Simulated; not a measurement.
# Simulated STM of Au(100)-(3x1)-Cl, hollow site, part 2 of 3

Wanted: filled- and empty-state images of Au(100)-(3x1)-Cl, hollow site.

Plane-wave DFT, PBEsol, built-in PAW (the session's first sound run).

So far, work function, upper face (eV): step 2 (relaxation) 5.70.

## 3. Images and spectra

This step: plane-wave DFT, PBEsol, built-in PAW; Tersoff-Hamann images.

In the Tersoff-Hamann model the current follows the density of the states between the Fermi level and the bias, at the tip's place. That density is a faint tail, so the mesh is dense, empty bands are added and converged tightly, and narrow windows give the spectrum.

input.yaml

```yaml
crystal:
  lattice:
    - [8.6549870017, 0.0, 0.0]
    - [0.0, 2.8849956672, 0.0]
    - [0.0, 0.0, 24.4350574132]
  atoms:
    - { symbol: Au, position: [0.1666666667, 0.5, 0.3478608565] }
    - { symbol: Au, position: [0.5000000017, 0.5, 0.3478608565] }
    - { symbol: Au, position: [0.8333333317, 0.5, 0.3478608565] }
    - { symbol: Au, position: [1.7e-09, 0.0, 0.431347462] }
    - { symbol: Au, position: [0.3333333317, 0.0, 0.431347462] }
    - { symbol: Au, position: [0.6666666667, 0.0, 0.431347462] }
    - { symbol: Au, position: [0.1666666667, 0.5, 0.5156287864] }
    - { symbol: Au, position: [0.496897972, 0.5, 0.5144894838] }
    - { symbol: Au, position: [0.8364353613, 0.5, 0.5144894838] }
    - { symbol: Au, position: [-0.0137571361, 0.0, 0.5988350763] }
    - { symbol: Au, position: [0.3470904695, 0.0, 0.5988350763] }
    - { symbol: Au, position: [0.6666666667, 0.0, 0.59599046] }
    - { symbol: Cl, position: [0.1666666667, 0.5, 0.6696129935] }
kpoints:
  mp_grid: { grid: [8, 20, 1] }
hamiltonian:
  xc: pbesol
scf:
  occupations: { method: fermi_dirac, width: 0.05 }
  convergence: { dr2_threshold: 1.0e-09 }
  n_extra_bands: 26
efield:
  axis: 3
  dipole_correction: true
  ramp_position: 0.97
  ramp_width: 0.06
output:
  band_densities:
    - { e_range: [-0.1, 0] }
    - { e_range: [-0.5, 0] }
    - { e_range: [-1.0, 0] }
    - { e_range: [0, 0.1] }
    - { e_range: [0, 0.5] }
    - { e_range: [0, 1.0] }
    - { e_range: [-2.0, -1.8] }
    - { e_range: [-1.8, -1.6] }
    - { e_range: [-1.6, -1.4] }
    - { e_range: [-1.4, -1.2] }
    - { e_range: [-1.2, -1.0] }
    - { e_range: [-1.0, -0.8] }
    - { e_range: [-0.8, -0.6] }
    - { e_range: [-0.6, -0.4] }
    - { e_range: [-0.4, -0.2] }
    - { e_range: [-0.2, 0.0] }
    - { e_range: [0.0, 0.2] }
    - { e_range: [0.2, 0.4] }
    - { e_range: [0.4, 0.6] }
    - { e_range: [0.6, 0.8] }
    - { e_range: [0.8, 1.0] }
    - { e_range: [1.0, 1.2] }
    - { e_range: [1.2, 1.4] }
    - { e_range: [1.4, 1.6] }
    - { e_range: [1.6, 1.8] }
    - { e_range: [1.8, 2.0] }
  band_residual_tolerance: 0.0001
  dos: { projected: true, e_range: [-5, 4] }
  write_potential: true
  write_density: true
  volumetric_format: npy
```

Launch:

```sh
> dft run input.yaml --threads 4 --pin off --max-ram 6144MiB --backend cpu --events-out ev --progress --plain --runs-dir out
```

Numbers of over 12 decimals in the logs are rounded to 6 here.

The program printed:

```text
[...]
Crystal: 13 atoms, lattice volume = 610.134 Å³
Basis set: ecut = 420 eV, 11949 PW (Γ)
Bands: 144, of which v1, the nominal top of the filled ones, is band 118 counted from 1 (117 counted from 0)
Symmetry: 4 space group operations
[...]
k-points: 55 of 160
[...]
SCF iter   1: F=—  HF=-157142.945069 eV  |F-HF|=—  |Δ(HF+E_count)|=         —  Δρ=4.94e-3  dr2=1.17e0  ethr=1.77e-3  p=-0.116 e·Å  D=-3.43e-2 V/Å  ΔV_dip=0.84 eV  dr2_dipole=5.16e-1  V_vac-E_F(+/−)=5.65/4.81 eV  ⟨swp⟩=8.2  Hψ=36154  notcnv=0  defer=476
[...]
SCF iter  10: F=-157142.878638 eV  HF=-157142.878638 eV  |F-HF|=1.54e-9  |Δ(HF+E_count)|=   1.06e-8  Δρ=2.23e-7  dr2=3.38e-10  ethr=1.00e-12  p=-0.073 e·Å  D=-2.17e-2 V/Å  ΔV_dip=0.53 eV  dr2_dipole=2.76e-12  V_vac-E_F(+/−)=5.74/5.21 eV  ⟨swp⟩=24.2  Hψ=41601  notcnv=0
SCF 1 converged in 10 iterations: F = -157142.878638 eV  dr2 = 3.38e-10
[...]
SCF converged after 10 iterations
Free energy (F): -157142.878638 eV
[...]
Internal energy: -157142.839420 eV  (E = F + TS)
E sigma→0 (E₀):  -157142.859029 eV
Entropy (-TS):   -0.039218 eV (-3.017 meV/atom)
Fermi energy:    3.517771 eV
Dipole field:    D = -0.021741 V/Å  (p = -0.073306 e·Å, saw-weighted, corrected)
Work function:   Φ+ = 5.7395 eV   Φ− = 5.2083 eV
[...]
--- Band table (eV; the first three rows and the last of 55) ---
  k-point 0: bands = [... 114 lower, 1.7415, 1.8143, 1.9221, 1.9797, 3.0814, 3.3718, 3.5319, 4.1630, ... 22 higher]
  k-point 1: bands = [... 114 lower, 1.7267, 1.7637, 1.9509, 2.1560, 3.1921, 3.3521, 3.4668, 4.2944, ... 22 higher]
  k-point 2: bands = [... 114 lower, 1.7633, 1.8577, 2.0762, 2.4732, 2.9192, 3.4811, 3.7050, 4.5950, ... 22 higher]
  k-point 54: bands = [... 114 lower, 3.9228, 3.9941, 4.7673, 4.7861, 4.8837, 5.3949, 5.7346, 5.8550, ... 22 higher]
--- Band densities, each state counted as filled ---
  window                                       electrons  max residual (eV)  cut levels
  e_range: [-0.1, 0]                            0.375000             3.1e-6           0
  e_range: [-0.5, 0]                            1.950000             3.1e-6           0
  e_range: [-1, 0]                              3.975000             3.1e-6           0
  e_range: [0, 0.1]                             0.625000             1.1e-5           0
  e_range: [0, 0.5]                             2.112500             4.8e-5           0
  e_range: [0, 1]                               3.875000             4.8e-5           0
  e_range: [-2, -1.8]                           6.350000             1.9e-6           0
  e_range: [-1.8, -1.6]                         4.612500             1.8e-6           0
  e_range: [-1.6, -1.4]                         2.400000             2.3e-6           0
  e_range: [-1.4, -1.2]                         1.650000             2.3e-6           0
  e_range: [-1.2, -1]                           1.262500             1.8e-6           0
  e_range: [-1, -0.8]                           0.725000             1.3e-6           0
  e_range: [-0.8, -0.6]                         0.600000             1.3e-6           0
  e_range: [-0.6, -0.4]                         1.037500             2.3e-6           0
  e_range: [-0.4, -0.2]                         0.775000             1.4e-6           0
  e_range: [-0.2, 0]                            0.837500             3.1e-6           0
  e_range: [0, 0.2]                             0.900000             2.4e-5           0
  e_range: [0.2, 0.4]                           0.787500             4.8e-5           0
  e_range: [0.4, 0.6]                           0.700000             3.6e-5           0
  e_range: [0.6, 0.8]                           0.637500             2.0e-5           0
  e_range: [0.8, 1]                             0.850000             3.3e-5           0
  e_range: [1, 1.2]                             0.937500             2.9e-5           0
  e_range: [1.2, 1.4]                           0.500000             2.1e-5           0
  e_range: [1.4, 1.6]                           0.775000             3.0e-5           0
  e_range: [1.6, 1.8]                           0.712500             2.0e-5           0
  e_range: [1.8, 2]                             0.825000             2.4e-5           0
```

Run time: 3.2 min. Hardware: 4 threads of Arm Neoverse V2, shared host; peak memory 5.1 GiB.

Numbers from this step:

```
energy at zero smearing        : -157142.8590 eV
work function, upper face      : 5.740 eV
work function, lower face      : 5.208 eV
dipole along the normal        : -0.07331 e·Å
decay constant at -0.1 V       : 1.392 Å⁻¹
decay constant at -0.5 V       : 1.381 Å⁻¹
decay constant at -1 V         : 1.398 Å⁻¹
decay constant at +0.1 V       : 1.355 Å⁻¹
decay constant at +0.5 V       : 1.343 Å⁻¹
decay constant at +1 V         : 1.288 Å⁻¹
step between the vacuum levels : 0.5312 eV
```

Tip height over the top atom over a1 and a2. Constant current at the density 4.470e-06 e/Å^3, sample bias +0.1 V.

Ten even steps from '0' (1.66 Å) to '9' (3.02 Å):
```
456777776542100000111110000012
467788877643100000111110000013
567888887653200000111110000023
577888887754200000111110000024
678899988764310000011100000134
678999998765310000011100000135
678999998765310000011100000135
788999998875310000001000000135
789999999875420000000000000245
789999999875420000000000000245
789999999875420000000000000245
788999998875310000001000000135
678999998765310000011100000135
678999998765310000011100000135
678899988764310000011100000134
577888887754200000111110000024
567888887653200000111110000023
467788877643100000111110000013
456777776542100000111110000012
456777776542000000111110000002
```
Columns: a1 from 0 to 0.967; rows upwards: a2 from 0 to 0.95.

Tip height over the top atom over a1 and a2. Constant current at the density 7.313e-08 e/Å^3, sample bias +0.1 V.

Values in Å, 12 rows by 16 columns, each cell a mean:
```
4.09 4.23 4.29 4.29 4.21 4.06 3.83 3.58 3.40 3.37 3.38 3.38 3.37 3.42 3.60 3.86
4.11 4.24 4.31 4.30 4.23 4.08 3.85 3.59 3.41 3.37 3.38 3.38 3.37 3.43 3.62 3.88
4.13 4.27 4.33 4.33 4.25 4.10 3.88 3.62 3.42 3.37 3.38 3.38 3.38 3.44 3.64 3.91
4.16 4.29 4.36 4.35 4.28 4.13 3.91 3.64 3.43 3.37 3.38 3.38 3.38 3.45 3.67 3.94
4.18 4.31 4.37 4.37 4.29 4.15 3.93 3.66 3.44 3.37 3.38 3.38 3.38 3.46 3.69 3.96
4.18 4.32 4.38 4.38 4.30 4.16 3.94 3.66 3.44 3.37 3.38 3.37 3.38 3.47 3.69 3.96
4.18 4.31 4.38 4.37 4.30 4.15 3.93 3.66 3.44 3.37 3.38 3.38 3.38 3.46 3.69 3.96
4.17 4.30 4.36 4.36 4.28 4.14 3.92 3.65 3.43 3.37 3.38 3.38 3.38 3.46 3.68 3.95
4.14 4.28 4.34 4.34 4.26 4.12 3.90 3.63 3.42 3.37 3.38 3.38 3.38 3.45 3.66 3.92
4.11 4.25 4.32 4.31 4.24 4.09 3.86 3.60 3.41 3.37 3.38 3.38 3.38 3.43 3.63 3.89
4.09 4.23 4.30 4.29 4.21 4.06 3.84 3.58 3.40 3.37 3.38 3.38 3.37 3.42 3.61 3.87
4.08 4.22 4.29 4.28 4.20 4.05 3.83 3.57 3.40 3.37 3.38 3.38 3.37 3.42 3.60 3.86
```
Columns: a1 from 0 to 0.967; rows upwards: a2 from 0 to 0.95.

Tip height over the top atom over a1 and a2. Constant current at the density 3.080e-06 e/Å^3, sample bias -0.1 V.

Values in Å, 12 rows by 16 columns, each cell a mean:
```
2.34 2.52 2.59 2.59 2.50 2.31 2.05 1.92 1.95 2.01 2.04 2.04 2.00 1.94 1.92 2.08
2.45 2.63 2.71 2.71 2.61 2.41 2.14 1.94 1.94 2.00 2.04 2.03 1.99 1.94 1.96 2.17
2.56 2.74 2.82 2.82 2.72 2.52 2.23 1.98 1.94 1.99 2.03 2.02 1.98 1.94 2.00 2.26
2.65 2.83 2.91 2.91 2.81 2.61 2.31 2.02 1.94 1.98 2.01 2.01 1.97 1.94 2.05 2.35
2.70 2.88 2.96 2.96 2.86 2.66 2.36 2.04 1.94 1.97 2.00 2.00 1.97 1.94 2.07 2.40
2.72 2.90 2.98 2.98 2.88 2.68 2.38 2.06 1.94 1.97 2.00 2.00 1.96 1.95 2.09 2.42
2.71 2.89 2.97 2.97 2.87 2.67 2.37 2.05 1.94 1.97 2.00 2.00 1.96 1.94 2.08 2.41
2.67 2.85 2.93 2.93 2.83 2.63 2.33 2.03 1.94 1.98 2.01 2.01 1.97 1.94 2.06 2.37
2.60 2.79 2.87 2.86 2.76 2.57 2.27 2.00 1.94 1.99 2.02 2.02 1.98 1.94 2.02 2.30
2.49 2.67 2.76 2.75 2.65 2.46 2.17 1.95 1.94 2.00 2.03 2.03 1.99 1.94 1.97 2.20
2.38 2.56 2.64 2.63 2.54 2.35 2.08 1.92 1.95 2.00 2.04 2.04 2.00 1.94 1.93 2.11
2.31 2.48 2.55 2.54 2.46 2.27 2.03 1.91 1.95 2.01 2.05 2.04 2.00 1.94 1.91 2.05
```
Columns: a1 from 0 to 0.967; rows upwards: a2 from 0 to 0.95.

Tip height over the top atom over a1 and a2. Constant current at the density 1.799e-05 e/Å^3, sample bias -0.5 V.

Ten even steps from '0' (1.68 Å) to '9' (3.00 Å):
```
467788877643100000111110000013
567788877653100000111110000013
567888887654200000111110000024
577889887754200000111110000024
678899988764310000111110000134
678999998765310000111110000135
678999998765310000111110000135
788999998875310000011100000135
788999998875310000011100000135
789999999875420000011100000245
788999998875310000011100000135
788999998875310000011100000135
678999998765310000111110000135
678999998765310000111110000135
678899988764310000111110000134
577889887754200000111110000024
567888887654200000111110000024
567788877653100000111110000013
467788877643100000111110000013
466778776643100001111111000013
```
Columns: a1 from 0 to 0.967; rows upwards: a2 from 0 to 0.95.

Density over a1 and a2. Constant height 4 Å over the top atom, sample bias -0.1 V.

Ten even steps from '_' (0.18 × 1e-7 e/Å³) to '@' (1.31 × 1e-7 e/Å³):
```
::----====++====----::....______________________________....
::--====++++++====--::....______________________________....
::--==++++**++++==--::....______________________________....
--==++++******++++==--::..______________________________..::
--==++**######**++==--::..______________________________..::
--==**##%%%%%%##**==--::..______________________________..::
--++**##%%%%%%##**++--::....__________________________....::
==++##%%@@@@@@%%##++==::....__________________________....::
==++##%%@@@@@@%%##++==--....__________________________....--
==++##%%@@@@@@%%##++==--....__________________________....--
==++##%%@@@@@@%%##++==--....__________________________....--
==++##%%@@@@@@%%##++==::....__________________________....::
--++**##%%%%%%##**++--::....__________________________....::
--==**##%%%%%%##**==--::..______________________________..::
--==++**######**++==--::..______________________________..::
--==++++******++++==--::..______________________________..::
::--==++++**++++==--::....______________________________....
::--====++++++====--::....______________________________....
::----====++====----::....______________________________....
::----==========----::....______________________________....
```
Columns: a1 from 0 to 0.967; rows upwards: a2 from 0 to 0.95.

The local density of states 4 A over the top atom by energy, zero at the Fermi level; values in e/(Å³ eV):

```tsv
energy (eV)	mean over the cell	over Cl (atom 13)	over Au (atom 10)
-1.90	4.6e-7	1.4e-6	5.7e-7
-1.70	4.6e-7	1.4e-6	5.8e-7
-1.50	1.1e-6	3.4e-6	1.3e-6
-1.30	1.4e-6	5.0e-6	1.7e-6
-1.10	1.4e-6	4.4e-6	1.7e-6
-0.90	6.6e-7	2.1e-6	8.1e-7
-0.70	3.8e-7	1.3e-6	4.0e-7
-0.50	1.2e-6	3.7e-6	1.4e-6
-0.30	6.6e-7	2.1e-6	7.7e-7
-0.10	4.9e-7	1.4e-6	5.4e-7
-0.05	4.6e-7	1.3e-6	4.4e-7
0.05	7.3e-7	2.3e-6	8.0e-7
0.10	5.6e-7	1.7e-6	6.1e-7
0.30	4.9e-7	1.3e-6	4.7e-7
0.50	4.2e-7	1.1e-6	3.8e-7
0.70	8.5e-7	2.5e-6	9.8e-7
0.90	8.4e-7	2.4e-6	8.4e-7
1.10	1.7e-6	4.8e-6	1.9e-6
1.30	2.7e-7	5.7e-7	1.8e-7
1.50	1.4e-6	3.6e-6	1.5e-6
1.70	1.5e-6	3.7e-6	1.6e-6
1.90	4.8e-6	7.9e-6	5.0e-6
```

States from -0.5 to 0 eV. Planar mean of the window's density against height over the top atom:

```tsv
height over the top atom (Å)	planar mean of the window's density (e/Å³)
1.50	3.3e-4
1.75	1.6e-4
2.00	7.5e-5
2.25	3.7e-5
2.50	1.8e-5
2.75	8.9e-6
3.00	4.4e-6
3.25	2.2e-6
3.50	1.1e-6
3.75	5.5e-7
4.00	2.7e-7
4.25	1.4e-7
4.50	6.9e-8
4.75	3.5e-8
5.00	1.8e-8
5.25	9.0e-9
5.50	4.6e-9
5.75	2.3e-9
6.00	1.2e-9
6.25	6.1e-10
6.50	3.2e-10
6.75	1.7e-10
```

Projected DOS per atom over height of the atomic layer and energy from the Fermi level. Layers: Au3 Au3 Au3 Au3 Cl from below.

Ten even steps from '_' (0.08 states/eV) to '@' (3.31 states/eV), each cell a mean:
```
__________
__________
__________
__________
__________
__________
__________
__________
__________
________..
________..
________..
..____..--
::::--==--
####****..
@@++==##..
%%====##..
%%==++##::
##--==**::
**++++**--
**##%%##==
==++++==--
```
Columns: height of the atomic layer (Å) from 8.5 to 16.4 (not evenly spaced); rows upwards: energy from the Fermi level (eV) from -4.97 to 3.92.

Band density in the ca plane at fractional y = 0.500, with atoms of Au and Cl within 0.2 Å of it.

Values in units of 1e-3 Å⁻³, 12 rows by 16 columns, each cell a mean:
```
2.0 2.0 0.6 0.8 1.6 2.0 0.6 0.9 0.4 0.1 0.0 0.0 0.0 0.0 0.0 0.0
3.4 6.1 0.8 0.9 3.8 7.6 1.0 0.7 0.4 0.1 0.0 0.0 0.0 0.0 0.0 0.0
2.6 4.3 0.7 0.9 2.2 5.7 1.3 1.0 0.6 0.1 0.0 0.0 0.0 0.0 0.0 0.0
1.1 1.2 0.7 0.8 0.9 1.3 0.9 1.5 0.9 0.2 0.0 0.0 0.0 0.0 0.0 0.0
1.4 1.7 0.7 0.9 1.1 2.1 1.0 1.3 0.8 0.2 0.0 0.0 0.0 0.0 0.0 0.0
3.2 5.9 0.8 1.0 2.9 7.4 1.3 0.9 0.5 0.1 0.0 0.0 0.0 0.0 0.0 0.0
2.9 4.5 0.7 0.9 3.4 5.8 0.8 0.7 0.4 0.1 0.0 0.0 0.0 0.0 0.0 0.0
1.7 1.6 0.6 0.8 1.2 1.3 0.6 0.9 0.4 0.2 0.1 0.0 0.0 0.0 0.0 0.0
1.7 1.9 0.6 0.8 1.1 2.2 0.8 0.5 1.1 2.1 0.3 0.0 0.0 0.0 0.0 0.0
3.4 6.5 0.7 0.7 2.3 6.5 1.2 0.3 5.9 5.3 0.8 0.0 0.0 0.0 0.0 0.0
2.9 4.9 0.7 0.7 2.1 5.6 1.2 0.3 4.7 5.1 0.7 0.0 0.0 0.0 0.0 0.0
1.5 1.4 0.6 0.8 0.9 1.5 0.7 0.6 0.6 1.2 0.2 0.0 0.0 0.0 0.0 0.0
```
Columns run along c (16.0 Å, from fractional 0.31 to 0.96 of the cell), rows up along a (8.7 Å). Atoms in or near the plane, at fractional coordinates: Au at (0.35, 0.17), Au at (0.35, 0.50), Au at (0.35, 0.83), Au at (0.52, 0.17), Au at (0.51, 0.50), Au at (0.51, 0.84), Cl at (0.67, 0.17).

Band density in the ca plane at fractional y = 0.500, with atoms of Au and Cl within 0.2 Å of it.

Ten steps, logarithmic in the rise over the least value, from '0' (0.000 Å⁻³) to '9' (0.054 Å⁻³), each cell a mean:
```
55555434444445544333443211110000000000000000
56676433344467765333443211000000000000000000
66787633334579986433333221000000000000000000
67898632334569997433333321000000000000000000
67787532334568887544444321000000000000000000
56676433334456776444554431100000000000000000
45555433344444554445555432100000000000000000
45554433344444444445555432100000000000000000
45555433344444555445555432100000000000000000
56776433334456776544444321100000000000000000
67787632334568987544444321000000000000000000
67898632334569997433333321000000000000000000
66787533334578886433333211000000000000000000
56666433444456654333443211000000000000000000
55555434444444444333443212210000000000000000
55554434444444444433432244432100000000000000
56665434444445665443323677653100000000000000
66787533344457876543236899864210000000000000
77898733333358986543148999975210000000000000
77898633333458986543148999975210000000000000
66786533444457776543226899864210000000000000
56665434444445555443322567643100000000000000
55554434444444444333442234321000000000000000
```
Columns run along c (16.0 Å, from fractional 0.31 to 0.96 of the cell), rows up along a (8.7 Å). Atoms in or near the plane, at fractional coordinates: Au at (0.35, 0.17), Au at (0.35, 0.50), Au at (0.35, 0.83), Au at (0.52, 0.17), Au at (0.51, 0.50), Au at (0.51, 0.84), Cl at (0.67, 0.17).

Band density in the ca plane at fractional y = 0.500, with atoms of Au and Cl within 0.2 Å of it.

Values in units of 1e-2 Å⁻³, 12 rows by 16 columns, each cell a mean:
```
1.4 1.7 0.5 0.6 1.2 1.8 0.5 0.5 0.3 0.1 0.0 0.0 0.0 0.0 0.0 0.0
2.7 5.6 0.6 0.5 3.2 7.2 0.8 0.4 0.3 0.1 0.0 0.0 0.0 0.0 0.0 0.0
2.5 4.3 0.6 0.6 2.2 5.4 1.0 0.7 0.4 0.1 0.0 0.0 0.0 0.0 0.0 0.0
1.2 1.2 0.5 0.7 0.7 1.0 0.6 1.1 0.7 0.1 0.0 0.0 0.0 0.0 0.0 0.0
1.5 1.7 0.5 0.6 0.9 1.7 0.7 1.0 0.6 0.1 0.0 0.0 0.0 0.0 0.0 0.0
2.8 5.5 0.6 0.5 2.8 6.9 1.0 0.6 0.4 0.1 0.0 0.0 0.0 0.0 0.0 0.0
2.3 4.3 0.6 0.5 2.8 5.7 0.7 0.4 0.3 0.1 0.0 0.0 0.0 0.0 0.0 0.0
1.2 1.2 0.5 0.6 0.8 1.1 0.5 0.5 0.2 0.2 0.1 0.0 0.0 0.0 0.0 0.0
1.6 1.7 0.5 0.6 0.9 1.8 0.7 0.3 1.7 2.6 0.4 0.0 0.0 0.0 0.0 0.0
3.0 5.7 0.7 0.5 2.0 5.3 1.2 0.5 8.9 7.6 1.1 0.0 0.0 0.0 0.0 0.0
2.6 4.3 0.6 0.5 1.8 4.4 1.1 0.4 7.1 6.9 0.9 0.0 0.0 0.0 0.0 0.0
1.3 1.2 0.5 0.7 0.7 1.2 0.5 0.4 0.8 1.5 0.2 0.0 0.0 0.0 0.0 0.0
```
Columns run along c (16.0 Å, from fractional 0.31 to 0.96 of the cell), rows up along a (8.7 Å). Atoms in or near the plane, at fractional coordinates: Au at (0.35, 0.17), Au at (0.35, 0.50), Au at (0.35, 0.83), Au at (0.52, 0.17), Au at (0.51, 0.50), Au at (0.51, 0.84), Cl at (0.67, 0.17).

By hand: a state at energy E under a flat barrier decays with κ = 0.512 √(barrier in eV) Å⁻¹. For the window at +0.1 V the mean barrier is 5.74 − (+0.05) = 5.69 eV, so κ = 1.22 Å⁻¹ for states at the zone centre; the fit gives 1.36 Å⁻¹. It is larger, as for states with momentum along the surface, which decay faster.

Over the biases and setpoints the corrugation runs from 0.70 to 1.4 Å.

[end of part 2 of 3]

[Logs are printed without paths, hosts, clocks, repeated set-up lines and the standing remarks that a program may print on its own settings, such as how far it seeks lower states.]

[Hosts, paths, dates, database ids (printed as entryN), source tags and the programs' standing remarks are cut or masked in the printed files.]
